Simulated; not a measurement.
## How Y absorbs and reflects light

Aim: the dielectric function of Y, and the optical constants that follow from it.

Method: DFT, PBE, plane-wave PAW, default files, scalar-relativistic, independent-particle optical response without local fields.

**1. The starting structure**

The structure is hexagonal, space group P6_3/mmc (No. 194). The conventional cell has a = 3.647 Å, b = 3.647 Å, c = 5.731 Å, α = 90.00°, β = 90.00°, γ = 120.00°. Nearest to Y lie 12 Y at 3.56 to 3.65 Å.

Coordinates:

```cif
data_structure
_symmetry_space_group_name_H-M 'P6_3/mmc'
_symmetry_Int_Tables_number 194
_cell_length_a 3.6474
_cell_length_b 3.6474
_cell_length_c 5.7306
_cell_angle_alpha 90.000
_cell_angle_beta 90.000
_cell_angle_gamma 120.000
_cell_volume 66.02
loop_
_atom_site_label
_atom_site_type_symbol
_atom_site_symmetry_multiplicity
_atom_site_Wyckoff_symbol
_atom_site_fract_x
_atom_site_fract_y
_atom_site_fract_z
_atom_site_occupancy
Y1 Y 2 c 0.66667 0.33333 0.75000 1
```

**2. Ground state and bands**

The self-consistent density comes first; it also tells whether there is a gap, which decides the occupations and the need for a Drude term.

This step: DFT, PBE, plane-wave PAW, default files, scalar-relativistic, ground state.

The input, input.yaml:

```yaml
crystal:
  lattice:
    - [3.6474, 0.0, 0.0]
    - [-1.8237, 3.1587410578, 0.0]
    - [0.0, 0.0, 5.7306]
  atoms:
    - { symbol: "Y", position: [0.6666666667, 0.3333333333, 0.75] }
    - { symbol: "Y", position: [0.3333333333, 0.6666666667, 0.25] }
kpoints:
  mp_grid: { grid: [7, 7, 4] }
  band_path:
    path:
      - [[0.0, 0.0, 0.0], [0.5, 0.0, 0.0], [0.33333333, 0.33333333, 0.0], [0.0, 0.0, 0.0], [0.0, 0.0, 0.5], [0.5, 0.0, 0.5], [0.33333333, 0.33333333, 0.5], [0.0, 0.0, 0.5]]
      - [[0.5, 0.0, 0.5], [0.5, 0.0, 0.0]]
      - [[0.33333333, 0.33333333, 0.0], [0.33333333, 0.33333333, 0.5]]
    npoints: 6
scf:
  occupations: { method: fermi_dirac, width: 0.05 }
  n_extra_bands: 6
hamiltonian:
  xc: pbe
  pseudopotentials: { kind: paw }
output:
  forces: true
  stress: true
  populations: true
  write_bands: true
  write_density: true
  write_potential: true
  elf: true
  volumetric_format: npy
```

Run with:

```sh
dft run input.yaml --threads 4 --pin off --max-ram 8192MiB --backend cpu --events-out ev --progress --plain --runs-dir out
```

Numbers of over 12 decimals in the logs are rounded to 6 here.

Output:

```text
scf.n_extra_bands = 6 over 11 filled bands (N_el = 22.0): the run solves 17 bands
Engine: dft, x86_64-unknown-linux-gnu
Pseudopotentials: kind: paw
Pseudopotential: Y, paw, valence charge 11, recommended cutoff 420 eV (normal), Y.paw
Functional definition: PBE
  parameter kappa = 0.804
  parameter beta = 0.066725
  exchange = pbe_x(kappa = kappa, mu = beta*pi^2/3)
  correlation = pbe_c(beta = beta)
Crystal: 2 atoms, lattice volume = 66.023 Å³
Basis set: ecut = 420 eV, 1267 PW (Γ), exchange–correlation on 50×50×80 points (8 copies of the dense FFT grid, shifted against one another)
Bands: 17, of which v1, the nominal top of the filled ones, is band 11 counted from 1 (10 counted from 0)
Symmetry: 24 space group operations
Space group: P63/mmc (ITA 194), of the structure as read, at distance tolerance 4.0e-5 Å
k-points: 24 of 196
Non-local potential: Y, projectors of the file, l = 0: 3, l = 1: 2, l = 2: 2, l = 3: 1
PAW form: soft (Blöchl's): semilocal exchange-correlation on the pseudo side does not see the compensation charge
PAW one-centre angular grid: Y, 590 points (default); XC on 64 Gauss nodes
Initial density: superposition of atomic densities (neutral atoms: chi_scale 0, normalization atom), corrected by the library's trained network
Initial wavefunctions: pseudopotential atomic-orbital guess
Functional: x = pbe(κ = 0.804, μ = 0.219515), c = pbe(β = 0.066725)
SCF iter   1: F=—  HF=-7697.358509 eV  |F-HF|=—  |Δ(HF+E_count)|=         —  Δρ=1.83e-3  dr2=2.18e-3  ethr=1.77e-3  ⟨swp⟩=5.5  Hψ=1780  notcnv=0
preconditioner: auto → Kerker (q_TF=auto, 2.272 Å⁻¹)  [metal: Δε(μ)=0.064 eV  Ē_g=3.346 eV  σ=0.050 eV  W_gap=0.31  n_scr=22 (ndim 8)  ℏωp=11.2 eV  f_vac=0.000  D(μ)=3.51/eV (n_scr^D=34)]
SCF iter   2: F=—  HF=-7697.358856 eV  |F-HF|=—  |Δ(HF+E_count)|=   3.47e-4  Δρ=1.20e-3  dr2=8.99e-4  ethr=9.89e-6  ⟨swp⟩=2.2  Hψ=814  notcnv=0
SCF iter   3: F=—  HF=-7697.359171 eV  |F-HF|=—  |Δ(HF+E_count)|=   3.15e-4  Δρ=2.59e-4  dr2=6.14e-5  ethr=4.09e-6  ⟨swp⟩=2.2  Hψ=489  notcnv=0
SCF iter   4: F=—  HF=-7697.359147 eV  |F-HF|=—  |Δ(HF+E_count)|=   2.40e-5  Δρ=1.40e-4  dr2=9.22e-6  ethr=2.79e-7  ⟨swp⟩=2.4  Hψ=566  notcnv=0
SCF iter   5: F=—  HF=-7697.359148 eV  |F-HF|=—  |Δ(HF+E_count)|=   4.75e-7  Δρ=1.63e-5  dr2=1.27e-7  ethr=4.19e-8  ⟨swp⟩=2.0  Hψ=615  notcnv=0
SCF iter   6: F=-7697.359148 eV  HF=-7697.359148 eV  |F-HF|=1.27e-8  |Δ(HF+E_count)|=  6.22e-10  Δρ=5.75e-6  dr2=1.87e-8  ethr=4.55e-10  ⟨swp⟩=8.6  Hψ=2414  notcnv=0
SCF 1 converged in 6 iterations: F = -7697.359148 eV  dr2 = 1.87e-8
  greatest PAW one-centre occupation: 0.994 electrons in one spin orbital (limit 2), on the Y atom at site 1 (counted from 0), in its partial waves of l = 0
NSCF: frozen V_eff on 57 k-points
SCF converged after 6 iterations
Free energy (F): -7697.359148 eV
Harris-Foulkes:  -7697.359148 eV  (|F-HF|=1.27e-8)
Internal energy: -7697.329470 eV  (E = F + TS)
E sigma→0 (E₀):  -7697.344309 eV
Entropy (-TS):   -0.029678 eV (-14.839 meV/atom)
Fermi energy:    9.285940 eV
--- Per-component energies (eV) ---
  E_band       = -245.271758
  E_kinetic    = 608.614488
  E_local      = -1232.085286  (includes V_loc(G=0)·N_el)
  E_nonlocal   = 100.185834
  E_hartree    = 390.669946
  E_xc         = -345.661689
  E_vxc        = -396.783047  (∫ρ·V_xc dr)
  E_paw        = -5650.703654  (= ΣΔE_a)
  E_vpaw       = -106.538936  (= ΣTr[D̂ρ^β])
  E_aug_tail   = 0.000007  (compensation charges beyond the density's cutoff)
  E_ewald      = -1568.349115
  E_smearing   = -0.029678  (= −TS)
  E_closure    = -0.000000  (closes the sum)
  Σ components = -7697.359148   (vs F -7697.359148, Δ=0.00e0)
--- Forces (eV/Å), atoms counted from 1 ---
  atom   1  Y      0.00000000     0.00000000     0.00000000
  atom   2  Y      0.00000000    -0.00000000    -0.00000000
  max |Σ_I F_I| component: 9.25e-18 eV/Å
--- Stress (GPa, compression-positive) ---
        0.166024      -0.000000       0.000000
       -0.000000       0.166024      -0.000000
        0.000000      -0.000000      -0.602285
  P = ⅓ Tr σ = -0.0901 GPa (-0.901 kbar)
--- Band table (eV; the first three rows and the last of 24) ---
  k-point 0: bands = [... 7 lower, -13.0856, 4.6361, 7.4345, 10.1357, 11.0215, 11.0215, 11.3129, 11.6192, ... 2 higher]
  k-point 1: bands = [... 7 lower, -13.1359, 5.0314, 7.0968, 9.9274, 10.8802, 10.8802, 10.9426, 11.3293, ... 2 higher]
  k-point 2: bands = [... 7 lower, -13.1668, 6.0512, 6.0512, 10.2201, 10.2201, 10.9448, 10.9448, 10.9448, ... 2 higher]
  k-point 23: bands = [... 7 lower, -13.1907, 8.4309, 8.4309, 9.3214, 9.3214, 9.7172, 9.7172, 11.9080, ... 2 higher]
--- Löwdin populations: 2 sites ---
  site symbol       q [e]
     0      Y     10.9356
     1      Y     10.9356
  spilling = 0.005859 (of n_electrons = 22.000000)
```

Run time: 0.67 s. Hardware: 4 threads of Intel Xeon Platinum 8488C (Sapphire Rapids), shared host; peak memory 0.46 GiB; 2 s of CPU time.

In the SCF lines HF is the Harris–Foulkes energy and dr2 the Hartree energy of the density residual, in eV; the loop may stop once dr2 is under the threshold and the program's other checks hold. Hψ counts applications of the Hamiltonian.

Numbers from this step:

- free energy: -7697.3591 eV
- Fermi energy: 9.286 eV
- electrons: 22
- symmetry operations: 24
- pressure: -0.09008 GPa
- volume: 66.02 Å³
- gap on the path: 0 eV

There are states at the Fermi level within the smearing, so the occupations stay smeared and the carriers get a Drude term. The cell is left with a pressure of -0.1 GPa, as it stands unrelaxed at this level.

The electronic bands at the labelled points (eV, zero at the Fermi level; # counts the bands kept):

| point | #1 | #2 | #3 | #4 | #5 | #6 |
| --- | --- | --- | --- | --- | --- | --- |
| Γ | -4.65 | -1.85 | 0.85 | 1.74 | 1.74 | 2.03 |
| halfway | -3.45 | -0.94 | -0.10 | 0.37 | 1.50 | 1.87 |
| M | -1.66 | -1.18 | -0.81 | -0.12 | 1.37 | 1.47 |
| halfway | -1.31 | -0.83 | -0.75 | -0.29 | 1.21 | 1.27 |
| K | -0.69 | -0.67 | -0.67 | -0.46 | 1.06 | 1.06 |
| halfway | -3.09 | -0.65 | -0.24 | 0.07 | 1.41 | 1.46 |
| Γ | -4.65 | -1.85 | 0.85 | 1.74 | 1.74 | 2.03 |
| halfway | -4.25 | -2.19 | 0.64 | 1.59 | 1.59 | 1.66 |
| A | -3.23 | -3.23 | 0.93 | 0.93 | 1.66 | 1.66 |
| halfway | -2.29 | -2.29 | 0.31 | 0.31 | 1.23 | 1.23 |
| L | -1.64 | -1.64 | 0.06 | 0.06 | 1.36 | 1.36 |
| halfway | -1.25 | -1.25 | 0.22 | 0.22 | 0.64 | 0.64 |
| H | -0.39 | -0.39 | -0.37 | -0.37 | 0.39 | 0.39 |
| halfway | -2.02 | -2.02 | 0.24 | 0.24 | 1.05 | 1.05 |
| A | -3.23 | -3.23 | 0.93 | 0.93 | 1.66 | 1.66 |
| jump to L | -1.64 | -1.64 | 0.06 | 0.06 | 1.36 | 1.36 |
| halfway | -1.80 | -1.25 | -0.29 | -0.24 | 1.50 | 1.66 |
| M | -1.66 | -1.18 | -0.81 | -0.12 | 1.37 | 1.47 |
| jump to K | -0.69 | -0.67 | -0.67 | -0.46 | 1.06 | 1.06 |
| halfway | -0.56 | -0.55 | -0.55 | -0.41 | 0.73 | 0.73 |
| H | -0.39 | -0.39 | -0.37 | -0.37 | 0.39 | 0.39 |

The electronic bands as a text plot (rows in eV, shown from -4.7 to 2.5 only):

```
    2.4 |***        **     *****      *           ***        ****
    2.1 |*****  ****  ** ********    *               *   *  *
    1.8 |*******        *  **********                 *** **
    1.5 | * *******     ***     ** ***    *           ** ****
    1.2 |          ******   **        **** *       ***
    0.9 |* *          **      **  ***       *     *   ***    **
    0.6 | *                ***  **   *          **   *         **
    0.3 |  ***             *          ***   ****   **
    0.0 |   ******       **              ***  * ***      *  *
   -0.3 |         ** ******                    *         *** ****
   -0.6 |     **   ********                   *            * ***
   -0.9 |   *********                        *  **          *
   -1.2 |  *    ** *  **   *                             ****
   -1.5 |        **                       ***     *
   -1.8 |**     *           ****       ***               ****
   -2.1 |      *        *       *                  **
   -2.4 |                        *    *
   -2.7 |     *                      *               *
   -3.0 |                **        **                 **
   -3.3 |   **                    *                     *
   -3.6 |
   -3.9 |                  *     *
   -4.2 |  *                    *
   -4.5 |**                 ****
         Γ      M    K        Γ   A       L    H       A|L M|K  H
```

ELF in the ac plane at fractional y = 0.333, with atoms of Y within 0.2 Å of it. It is the smooth field of the valence electrons, not physical close to the nuclei.

Ten even steps from '_' (0.12) to '@' (0.84), each cell a mean:
```
::==++==--..____......______
..--====..____::++****--..__
__..--::____--##@@@@@@%%++..
____::..__..##@@@@%%@@@@%%--
____..____::%%@@%%++**@@@@++
____..____::%%@@%%**##@@@@++
____::..__..**@@@@@@@@@@%%--
__::--::____::**@@@@@@%%==__
..--++==::____..==++==::____
::======--..______________..
::::::::::::::..........::::
..______....--==++++++==--::
____________::==**####++--..
____....____..--**%%##++::__
__..::::..____--**%%##==..__
__::----..____--**%%##==..__
__..::::..____--**%%##==..__
____________..==**%%##++::__
____________::==**##**++--..
..........::----========--::
::--------::..............::
```
Atoms in or near the plane, at fractional coordinates: Y at (0.67, 0.75).

Valence density in the ac plane at fractional y = 0.333, with atoms of Y within 0.2 Å of it. It is the smooth field of the valence electrons, not physical close to the nuclei.

Values in e/Å³, 21 rows by 14 columns, each cell a mean:
```
0.1 0.1 0.1 0.1 0.1 0.1 0.1 0.2 0.2 0.3 0.3 0.2 0.1 0.1
0.1 0.1 0.1 0.1 0.1 0.1 0.2 0.4 0.6 0.8 0.7 0.5 0.3 0.2
0.1 0.1 0.1 0.1 0.1 0.2 0.5 1.0 1.8 2.2 2.0 1.3 0.6 0.3
0.2 0.1 0.1 0.1 0.1 0.3 0.9 2.0 3.1 3.5 3.4 2.5 1.3 0.5
0.2 0.1 0.1 0.1 0.1 0.4 1.2 2.6 3.6 3.5 3.6 3.1 1.7 0.6
0.2 0.1 0.1 0.1 0.1 0.4 1.2 2.5 3.5 3.5 3.6 3.0 1.6 0.6
0.1 0.1 0.1 0.1 0.1 0.3 0.8 1.7 2.9 3.3 3.2 2.2 1.1 0.4
0.1 0.1 0.1 0.1 0.1 0.2 0.4 0.9 1.5 1.9 1.8 1.1 0.5 0.2
0.1 0.1 0.1 0.1 0.1 0.1 0.2 0.3 0.5 0.6 0.5 0.3 0.2 0.1
0.1 0.1 0.1 0.1 0.1 0.1 0.1 0.1 0.2 0.2 0.2 0.2 0.1 0.1
0.1 0.1 0.1 0.1 0.1 0.1 0.1 0.1 0.1 0.1 0.1 0.1 0.1 0.1
0.1 0.1 0.1 0.1 0.1 0.1 0.1 0.1 0.1 0.1 0.1 0.1 0.1 0.1
0.1 0.1 0.2 0.1 0.1 0.1 0.1 0.1 0.1 0.1 0.1 0.1 0.1 0.1
0.2 0.2 0.3 0.2 0.2 0.1 0.1 0.1 0.1 0.1 0.1 0.1 0.1 0.1
0.2 0.3 0.4 0.3 0.3 0.2 0.1 0.1 0.1 0.1 0.1 0.1 0.1 0.1
0.2 0.3 0.4 0.4 0.3 0.2 0.1 0.1 0.1 0.1 0.1 0.1 0.1 0.1
0.2 0.3 0.3 0.3 0.2 0.2 0.1 0.1 0.1 0.1 0.1 0.1 0.1 0.1
0.2 0.2 0.2 0.2 0.2 0.1 0.1 0.1 0.1 0.1 0.1 0.1 0.1 0.1
0.1 0.1 0.1 0.1 0.1 0.1 0.1 0.1 0.1 0.1 0.1 0.1 0.1 0.1
0.1 0.1 0.1 0.1 0.1 0.1 0.1 0.1 0.1 0.1 0.1 0.1 0.1 0.1
0.1 0.1 0.1 0.1 0.1 0.1 0.1 0.1 0.1 0.1 0.1 0.1 0.1 0.1
```
Atoms in or near the plane, at fractional coordinates: Y at (0.67, 0.75).

**3. Spectrum**

With the density converged, the vertical transitions are summed over the zone.

This step: DFT, PBE, plane-wave PAW, default files, scalar-relativistic, independent-particle optical response without local fields.

input.yaml, the sections that differ from step 2:

```yaml
kpoints:
  mp_grid: { grid: [9, 9, 5] }
scf:
  occupations: { method: fermi_dirac, width: 0.05 }
output:
  optics:
    e_range: [0, 20]
    de: 0.05
    sigma: 0.1
    drude_damping: 0.03
    nscf_kmesh: { grid: [12, 12, 6] }
    bands: { spectra_wanted_up_to: 20 }
# crystal, hamiltonian: as in step 2
```

Output:

```text
[...]
Crystal: 2 atoms, lattice volume = 66.023 Å³
Basis set: ecut = 420 eV, 1267 PW (Γ)
Bands: 15, of which v1, the nominal top of the filled ones, is band 11 counted from 1 (10 counted from 0)
Symmetry: 24 space group operations
[...]
k-points: 36 of 405
[...]
SCF iter   1: F=—  HF=-7697.349823 eV  |F-HF|=—  |Δ(HF+E_count)|=         —  Δρ=1.61e-3  dr2=1.21e-3  ethr=1.77e-3  ⟨swp⟩=4.4  Hψ=2377  notcnv=0
[...]
SCF iter   9: F=-7697.350612 eV  HF=-7697.350612 eV  |F-HF|=0.00e0  |Δ(HF+E_count)|=  1.27e-11  Δρ=3.07e-8  dr2=6.44e-13  ethr=1.00e-12  ⟨swp⟩=2.1  Hψ=1084  notcnv=0
SCF 1 converged in 9 iterations: F = -7697.350612 eV  dr2 = 6.44e-13
[...]
NSCF: frozen V_eff on 76 k-points
output.optics: what the bands over the 49 summed would add to eps1, eps2 and the energy-loss function is held between a lower and an upper bound (5 Lanczos steps). eps1, eps2 and their loss function (loss_summed_bands) are given on every row as the summed bands alone make them. Along an axis, on a row where the two bounds hold the loss function to about 1 % of the greater of itself and 0.5 % of |1/eps|, its cell (loss_completed) is given, with the completed eps1 and eps2 that it is formed of (a cell that is left empty reads nan in the table and null in the record). The two bounds hold it so along every axis on all 400 rows up to 20.000 eV. [rest of the remark cut]
SCF converged after 9 iterations
Free energy (F): -7697.350612 eV
[...]
Internal energy: -7697.315806 eV  (E = F + TS)
E sigma→0 (E₀):  -7697.333209 eV
Entropy (-TS):   -0.034806 eV (-17.403 meV/atom)
Fermi energy:    9.275394 eV
[...]
--- Band table (eV; the first three rows and the last of 36) ---
  k-point 0: bands = [... 7 lower, -13.0831, 4.6367, 7.4391, 10.1330, 11.0283, 11.0283, 11.3140, 11.6270]
  k-point 1: bands = [... 7 lower, -13.1207, 4.8928, 7.2315, 9.9619, 10.9147, 10.9147, 11.0685, 11.4247]
  k-point 2: bands = [... 7 lower, -13.1426, 5.5955, 6.5208, 10.0107, 10.5029, 10.8794, 10.8794, 11.0781]
  k-point 35: bands = [... 7 lower, -13.1909, 8.8505, 8.8742, 8.8742, 8.9103, 9.7517, 9.7517, 11.7650]
```

Run time: 24 s. Hardware: 4 threads; peak memory 1.3 GiB.

Read-outs, printed or worked out from the files:

```
main peak of the optical conductivity above 1 eV, first axis : 1.737 eV
centre of weight of the strongest loss peak in the window    : 11.49 eV
Drude plasma energy, first axis                              : 3.237 eV
bands summed                                                 : 49
spectra valid up to                                          : 28.03 eV
program's estimate of the k-sum error in Im epsilon          : 0.2 %
electrons in the f-sum                                       : 19.70
```

(Continued in part 2 of 2.)

[Logs are printed without paths, hosts, clocks, repeated set-up lines and the standing remarks that a program may print on its own settings, such as how far it seeks lower states.]

[Hosts, paths, dates, database ids (printed as entryN), source tags and the programs' standing remarks are cut or masked in the printed files.]
